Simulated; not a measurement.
## HfSeS monolayer, Janus under uniaxial strain along a, the zigzag direction, with the width clamped

Wanted: the shifts of the zone-centre modes of HfSeS monolayer, Janus with strain.

Program: an electronic-structure code. Level of theory: DFT LDA, scalar-relativistic, plane waves, PAW; PAW set soft_1. Results are calculated unless marked as measured.

## (1) The starting structure

The cell holds 3 atoms: 1 Hf, 1 S and 1 Se. Cell: a = 3.720 Å, b = 3.720 Å, c = 30.000 Å, α = 90.0°, β = 90.0°, γ = 120.0°. Vacuum lies along c. The height across the vacuum is the one that the program set for its solve, not the one typed.

## (2) A rough relaxation first

A rough relaxation comes first, because large forces or stress need no tight tolerances yet. The program lengthens the typed cell of 20.0 Å along the normal to 30.0 Å, as its cut-off of the electrostatics needs, and moves no atom.

File input.yaml:

```yaml
crystal:
  lattice:
    - [3.72, 0.0, 0.0]
    - [-1.86, 3.22161, 0.0]
    - [0.0, 0.0, 20.0]
  atoms:
    - { symbol: Hf, position: [0.0, 0.0, 0.5] }
    - { symbol: S, position: [0.333333, 0.666667, 0.575] }
    - { symbol: Se, position: [0.666667, 0.333333, 0.42] }
  periodic: [true, true, false]
kpoints:
  mp_grid: { grid: [6, 6, 1] }
hamiltonian:
  xc: lda
  pseudopotentials: { kind: paw, paw: { folder: soft_1 }, xc_functional: pbe }
scf:
  occupations: { method: gaussian, width: 0.1 }
output:
  forces: true
  stress: true
  eigenvalues: true
relax:
  adjacent_minimum: "off"
  f_tol: 0.05
  max_steps: 80
  cell: { stress_2d_tol: 0.02 }
```

Started as:

```bash
$ dft run input.yaml --threads 8 --pin off --max-ram 16384MiB --backend cpu --events-out ev --progress --plain --runs-dir out
```

Numbers of over 12 decimals in the logs are rounded to 6 here.

What it wrote:

```text
[...]
F+E_penalty+E_count = -21734.48052835 eV   max|allowed force component| = 8.252e-3 eV/Å   (the final SCF, on the basis selected at the relaxed cell)
  cell:  # Å, volume = 341.8879 Å³
    - [3.627571, -6.84094262758031e-18, 0]
    - [-1.813785, 3.141568, 0]
    - [0, 0, 30.0]
  atoms:
    - { symbol: Hf, position: [0, 0, 0.334762] }
    - { symbol: S, position: [0.333333, 0.666667, 0.380682] }
    - { symbol: Se, position: [0.666667, 0.333333, 0.281222] }
[key lines of the parts left out:]
SCF converged after 10 iterations
Free energy (F): -21734.480528 eV
Fermi energy:    -5.542801 eV
P = ½ c Tr σ = 0.0053 N/m
```

The job ended after 8.2 s (8 threads of Arm Neoverse V1, shared host; peak memory 0.76 GiB; 58 s of CPU time).

The steps of the relaxation:

| step | energy less that of the first step (eV) | largest force component (eV/Å) | volume (Å³) |
| --- | --- | --- | --- |
| 1 | 0.0000 | 1.4993 | 359.53 |
| 2 | -0.0839 | 1.1426 | 351.86 |
| 3 | -0.1780 | 0.1137 | 345.89 |
| 4 | -0.1808 | 0.0732 | 342.72 |
| 5 | -0.1811 | 0.0082 | 341.89 |
| 6* | -0.1804 | 0.0083 | 341.89 |

Relaxation steps marked * repeat the geometry before them on a plane-wave basis chosen anew for their cell, so energy and pressure can jump there.

Forces are held to the 6 operations that the run works with; a distortion that breaks them can't arise in this run.

| cell as run | before | after | change |
| --- | --- | --- | --- |
| a (Å) | 3.720 | 3.628 | -2.5 % |
| b (Å) | 3.720 | 3.628 | -2.5 % |

The atoms that moved most (Å, along periodic axes as changes of fractional coordinates times the final cell, across vacuum about the mean position):

| atom | dx | dy | dz | length |
| --- | --- | --- | --- | --- |
| S2 | 0.000 | 0.000 | -0.080 | 0.080 |
| Hf1 | 0.000 | 0.000 | 0.043 | 0.043 |
| Se3 | 0.000 | 0.000 | 0.037 | 0.037 |

Final coordinates:

```
Hf S Se
1.0
     3.62757    0.00000    0.00000
    -1.81379    3.14157    0.00000
     0.00000    0.00000   30.00000
Hf S Se
1 1 1
Cartesian
  0.0000 0.0000 10.0429
  0.0000 2.0944 11.4205
  1.8138 1.0472 8.4367
```

Numbers from this step:

* gap on the k-mesh: 0.5469 eV
* area per atom: 3.799 Å²

The relaxation ends with a largest force component of 0.0083 eV/Å.

## (3) Relaxation

Harmonic phonons are second derivatives at a point where the forces vanish, and they are wanted at zero stress, so atoms and cell are relaxed first.

File input.yaml:

```yaml
crystal:
  lattice:
    - [3.6275708007, 0.0, 0.0]
    - [-1.8137854004, 3.1415684674, 0.0]
    - [0.0, 0.0, 30.0]
  atoms:
    - { symbol: Hf, position: [0.0, 0.0, 0.3347617967] }
    - { symbol: S, position: [0.3333333333, 0.6666666667, 0.3806824405] }
    - { symbol: Se, position: [0.6666666667, 0.3333333333, 0.2812224295] }
  periodic: [true, true, false]
kpoints:
  mp_grid: { grid: [12, 12, 1] }
hamiltonian:
  xc: lda
  pseudopotentials: { kind: paw, paw: { folder: soft_1 }, xc_functional: pbe }
scf:
  occupations: { method: gaussian, width: 0.02 }
output:
  forces: true
  stress: true
  eigenvalues: true
  write_density: true
  write_potential: true
  elf: true
  volumetric_format: npy
relax:
  adjacent_minimum: "off"
  f_tol: 0.005
  max_steps: 80
  cell: { stress_2d_tol: 0.02 }
```

What it wrote:

```text
[...]
Crystal: 3 atoms, lattice volume = 341.888 Å³
Basis set: ecut = 420 eV, 6605 PW (Γ)
Bands: 29, of which v1, the nominal top of the filled ones, is band 24 counted from 1 (23 counted from 0)
Symmetry: 6 space group operations
[...]
k-points: 19 of 144 (time reversal used)
[...]
SCF iter   1: F=—  HF=-21735.225488 eV  |F-HF|=—  |Δ(HF+E_count)|=         —  Δρ=2.05e-2  dr2=2.16e0  ethr=3.10e-3  ⟨swp⟩=15.4  Hψ=3882  notcnv=0
[...]
SCF iter  12: F=-21734.503530 eV  HF=-21734.503530 eV  |F-HF|=1.16e-9  |Δ(HF+E_count)|=  1.86e-10  Δρ=4.91e-7  dr2=1.70e-9  ethr=1.21e-11  ⟨swp⟩=10.1  Hψ=4609  notcnv=0
SCF 1 converged in 12 iterations: F = -21734.503530 eV  dr2 = 1.70e-9
[...]
relax step   1: F+E_penalty+E_count = -21734.50352994 eV  Δ(F+E_penalty+E_count) = +0.000e0 eV  max|allowed force component| = 2.773e-2 eV/Å  Δτ_max = 0.0000 Å  P = -0.179 N/m  Ω = 341.888 Å³  fix = [c, alpha, beta]  reactions: c -0.000 N/m  (12 SCF iters, dr2 threshold 1.00e-7 eV, accepted)
Crystal: 3 atoms, lattice volume = 340.084 Å³
Basis set: ecut = 420 eV, 6581 PW (Γ)
[...]
SCF iter   7: F=-21734.503789 eV  HF=-21734.503789 eV  |F-HF|=2.26e-9  |Δ(HF+E_count)|=   1.67e-8  Δρ=1.20e-6  dr2=5.91e-9  ethr=8.23e-11  ⟨swp⟩=14.2  Hψ=5999  notcnv=0
SCF 2 converged in 7 iterations: F = -21734.503789 eV  dr2 = 5.91e-9
relax step   2: F+E_penalty+E_count = -21734.50378914 eV  Δ(F+E_penalty+E_count) = -2.592e-4 eV  max|allowed force component| = 6.537e-2 eV/Å  Δτ_max = 0.0109 Å  P = -0.084 N/m  Ω = 340.084 Å³  energy of the carried Pulay correction = +8.855e-5 eV  fix = [c, alpha, beta]  reactions: c -0.000 N/m  (7 SCF iters, dr2 threshold 4.81e-8 eV, accepted)
Crystal: 3 atoms, lattice volume = 340.409 Å³
[...]
SCF iter   6: F=-21734.504003 eV  HF=-21734.504003 eV  |F-HF|=1.31e-8  |Δ(HF+E_count)|=   7.74e-9  Δρ=2.77e-6  dr2=2.15e-8  ethr=5.56e-10  ⟨swp⟩=19.3  Hψ=6443  notcnv=0
SCF 3 converged in 6 iterations: F = -21734.504003 eV  dr2 = 2.15e-8
  Residual-converged pass: ⟨swp⟩=1.0  Hψ=627  notcnv=0  max |occ|·‖R‖ = 7.1e-9 eV (tolerance 1.0e-8 eV)  dr2=2.15e-8  dr2_onsite=1.09e-8  max |Δocc| = 5.9e-85
relax step   3: F+E_penalty+E_count = -21734.50400346 eV  Δ(F+E_penalty+E_count) = -2.143e-4 eV  max|allowed force component| = 1.491e-2 eV/Å  Δτ_max = 0.0051 Å  P = -0.019 N/m  Ω = 340.409 Å³  energy of the carried Pulay correction = +7.256e-5 eV  fix = [c, alpha, beta]  reactions: c -0.000 N/m  (6 SCF iters, dr2 threshold 2.67e-7 eV, accepted)
[...]
relax step   4: F+E_penalty+E_count = -21734.50401473 eV  Δ(F+E_penalty+E_count) = -1.127e-5 eV  max|allowed force component| = 5.321e-3 eV/Å  Δτ_max = 0.0004 Å  P = -0.006 N/m  Ω = 340.335 Å³  energy of the carried Pulay correction = +7.619e-5 eV  fix = [c, alpha, beta]  reactions: c -0.000 N/m  (4 SCF iters, dr2 threshold 1.39e-8 eV, accepted)
[...]
relax step   5: F+E_penalty+E_count = -21734.50401818 eV  Δ(F+E_penalty+E_count) = -3.450e-6 eV  max|allowed force component| = 9.310e-5 eV/Å  Δτ_max = 0.0002 Å  P = +0.000 N/m  Ω = 340.288 Å³  energy of the carried Pulay correction = +7.849e-5 eV  fix = [c, alpha, beta]  reactions: c +0.000 N/m  (5 SCF iters, dr2 threshold 1.77e-9 eV, accepted)
[...]
SCF iter  10: F=-21734.503954 eV  HF=-21734.503954 eV  |F-HF|=2.04e-10  |Δ(HF+E_count)|=  7.28e-12  Δρ=8.82e-9  dr2=2.56e-13  ethr=1.00e-12  ⟨swp⟩=10.7  Hψ=3769  notcnv=0
SCF 6 converged in 10 iterations: F = -21734.503954 eV  dr2 = 2.56e-13
relax step   6: F+E_penalty+E_count = -21734.50395446 eV  Δ(F+E_penalty+E_count) = +6.372e-5 eV  max|allowed force component| = 1.367e-4 eV/Å  Δτ_max = 0.0000 Å  P = -0.000 N/m  Ω = 340.288 Å³  fix = [c, alpha, beta]  reactions: c -0.000 N/m  stress off target by 3.60e-4 N/m on what of the cell is left free  SCF on the basis re-selected at this cell (its energy is not comparable with the rows above)  (10 SCF iters)
[...]
WARN: The output density's exchange-correlation potential varies sharply where the density is thin. Do not read a vacuum level from v_tot or v_xc, or from such a field of the output density. On a cell that repeats whose density bears no net charge and no dipole along the vacuum's axis use v_es (v_loc + v_h of the components); under efield.dipole_correction with no amplitude use v_es + v_field, which holds any externa [...]
SCF converged after 10 iterations
Free energy (F): -21734.503954 eV
[...]
Internal energy: -21734.503954 eV  (E = F + TS)
E sigma→0 (E₀):  -21734.503954 eV
Fermi energy:    -5.533806 eV
[...]
--- Forces (eV/Å), atoms counted from 1 ---
  atom   1  Hf    -0.00000000     0.00000000     0.00002117
  atom   2  S     -0.00000000    -0.00000000     0.00022267
  atom   3  Se     0.00000000     0.00000000     0.00001403
  max |Σ_I F_I| component: 2.58e-4 eV/Å
--- 2D stress c σ (N/m, compression-positive) ---
       -0.000360       0.000000      -0.000000
        0.000000      -0.000360       0.000000
       -0.000000       0.000000      -0.000000
  P = ½ c Tr σ = -0.0004 N/m
--- Band table (eV; the first three rows and the last of 19) ---
  k-point 0: bands = [... 20 lower, -8.8478, -7.2301, -5.7958, -5.7958, -4.3723, -4.3723, -3.7505, -1.2692, ... 1 higher]
  k-point 1: bands = [... 20 lower, -8.8091, -7.0457, -6.4374, -6.0656, -4.3323, -4.0585, -3.5386, -1.1435, ... 1 higher]
  k-point 2: bands = [... 20 lower, -8.7190, -7.6329, -6.7403, -6.5071, -4.5311, -3.5039, -3.1596, -1.5375, ... 1 higher]
  k-point 18: bands = [... 20 lower, -9.6419, -8.2604, -8.1353, -8.0491, -3.5887, -2.9598, -2.7273, -0.5178, ... 1 higher]
--- Relaxed structure (5 steps of the walk, 5 accepted, 1 SCFs on fresh bases) ---
[...]
cell:  # Å, volume = 340.2881 Å³
    - [3.619074, 2.8799883501015326e-11, 0]
    - [-1.809537, 3.134209673504, 0]
    - [0, 0, 30.0]
  atoms:
    - { symbol: Hf, position: [0, 0, 0.334777] }
    - { symbol: S, position: [0.333333, 0.666667, 0.380857] }
    - { symbol: Se, position: [0.666667, 0.333333, 0.281033] }
```

It took 24 s on 8 threads; peak memory 0.9 GiB; 2.9 min of CPU time.

The steps of the relaxation:

| step | energy less that of the first step (eV) | largest force component (eV/Å) | volume (Å³) |
| --- | --- | --- | --- |
| 1 | 0.0000 | 0.0277 | 341.89 |
| 2 | -0.0003 | 0.0654 | 340.08 |
| 3 | -0.0005 | 0.0149 | 340.41 |
| 4 | -0.0005 | 0.0053 | 340.33 |
| 5 | -0.0005 | 0.0001 | 340.29 |
| 6* | -0.0004 | 0.0001 | 340.29 |

Relaxation steps marked * repeat the geometry before them on a plane-wave basis chosen anew for their cell, so energy and pressure can jump there.

Forces are held to the 6 operations that the run works with; a distortion that breaks them can't arise in this run.

| cell as run | before | after | change |
| --- | --- | --- | --- |
| a (Å) | 3.628 | 3.619 | -0.2 % |
| b (Å) | 3.628 | 3.619 | -0.2 % |

Final coordinates:

```xyz
3
Lattice="3.6191 0.0000 0.0000 -1.8095 3.1342 0.0000 0.0000 0.0000 30.0000" Properties=species:S:1:pos:R:3
Hf    0.0000    0.0000   10.0433
S     0.0000    2.0895   11.4257
Se    1.8095    1.0447    8.4310
```

This step gave:

| Item | Value |
| --- | --- |
| gap on the k-mesh | 0.5244 eV |
| area per atom | 3.781 Å² |

Valence density in the ac plane at fractional y = 0.333, with atoms of Se within 0.2 Å of it. It is the smooth field of the valence electrons, not physical close to the nuclei.

Ten steps, logarithmic in the rise over the least value, from '_' (0 e/Å³) to '@' (19 e/Å³), each cell a mean:
```
____________________________
____________________________
____________________________
____________________________
____________________________
____________________________
____________________________
____________________________
____________________________
____________________________
____________________________
____________________________
____________________________
____________________________
..::::::....______________..
::::::::::......________....
..........::::--++****==::::
..______..::--==%%@@@@**--::
____________________________
____________________________
____________________________
____________________________
____________________________
____________________________
```
Columns run along a (3.6 Å), rows up along c (30.0 Å). Atoms in or near the plane, at fractional coordinates: Se at (0.67, 0.28).

Electrostatic potential energy in the ac plane at fractional y = 0.333, with atoms of Se within 0.2 Å of it. With pseudopotentials it is smooth inside the atoms' cores, unlike the true potential.

Ten even steps from '_' (-12 eV) to '@' (0 eV), each cell a mean:
```
@@@@@@@@@@@@@@@@@@@@@@@@@@@@
@@@@@@@@@@@@@@@@@@@@@@@@@@@@
@@@@@@@@@@@@@@@@@@@@@@@@@@@@
@@@@@@@@@@@@@@@@@@@@@@@@@@@@
@@@@@@@@@@@@@@@@@@@@@@@@@@@@
@@@@@@@@@@@@@@@@@@@@@@@@@@@@
@@@@@@@@@@@@@@@@@@@@@@@@@@@@
@@@@@@@@@@@@@@@@@@@@@@@@@@@@
@@@@@@@@@@@@@@@@@@@@@@@@@@@@
@@@@@@@@@@@@@@@@@@@@@@@@@@@@
@@@@@@@@@@@@@@@@@@@@@@@@@@@@
@@@@@@@@@@@@@@@@@@@@@@@@@@@@
@@@@@@@@@@@@@@@@@@@@@@@@@@@@
@@@@@@@@@@@@@@@@@@@@@@@@@@@@
**++==++**##%%%%@@@@@@@@%%##
..______..--++**########++==
--::::::----::....::::..::::
**%%%%%%##==..__--====____::
@@@@@@@@@@@@@@%%%%%%%%%%@@@@
@@@@@@@@@@@@@@@@@@@@@@@@@@@@
@@@@@@@@@@@@@@@@@@@@@@@@@@@@
@@@@@@@@@@@@@@@@@@@@@@@@@@@@
@@@@@@@@@@@@@@@@@@@@@@@@@@@@
@@@@@@@@@@@@@@@@@@@@@@@@@@@@
```
Columns run along a (3.6 Å; values clipped at the 3rd and 97th percentile), rows up along c (30.0 Å). Atoms in or near the plane, at fractional coordinates: Se at (0.67, 0.28).

ELF in the ac plane at fractional y = 0.333, with atoms of Se within 0.2 Å of it. It is the smooth field of the valence electrons, not physical close to the nuclei.

Ten even steps from '_' (0.00) to '@' (0.79), each cell a mean:
```
____________________________
____________________________
____________________________
____________________________
____________________________
____________________________
____________________________
____________________________
____________________________
____________________________
____________________________
____________________________
____________________________
::------::..______________..
%%@@@@@@%%##==..______..--++
--======----::::::::::::::::
==::....--++##%%######%%%%**
##--..::++@@@@@@##****%%@@@@
::______..--++##%%%%%%##**==
__________________..________
____________________________
____________________________
____________________________
____________________________
```
Columns run along a (3.6 Å), rows up along c (30.0 Å). Atoms in or near the plane, at fractional coordinates: Se at (0.67, 0.28).

(Part 1 of 3 ends here.)

[Logs are printed without paths, hosts, clocks, repeated set-up lines and the standing remarks that a program may print on its own settings, such as how far it seeks lower states.]

[Hosts, paths, dates, database ids (printed as entryN), source tags and the programs' standing remarks are cut or masked in the printed files.]
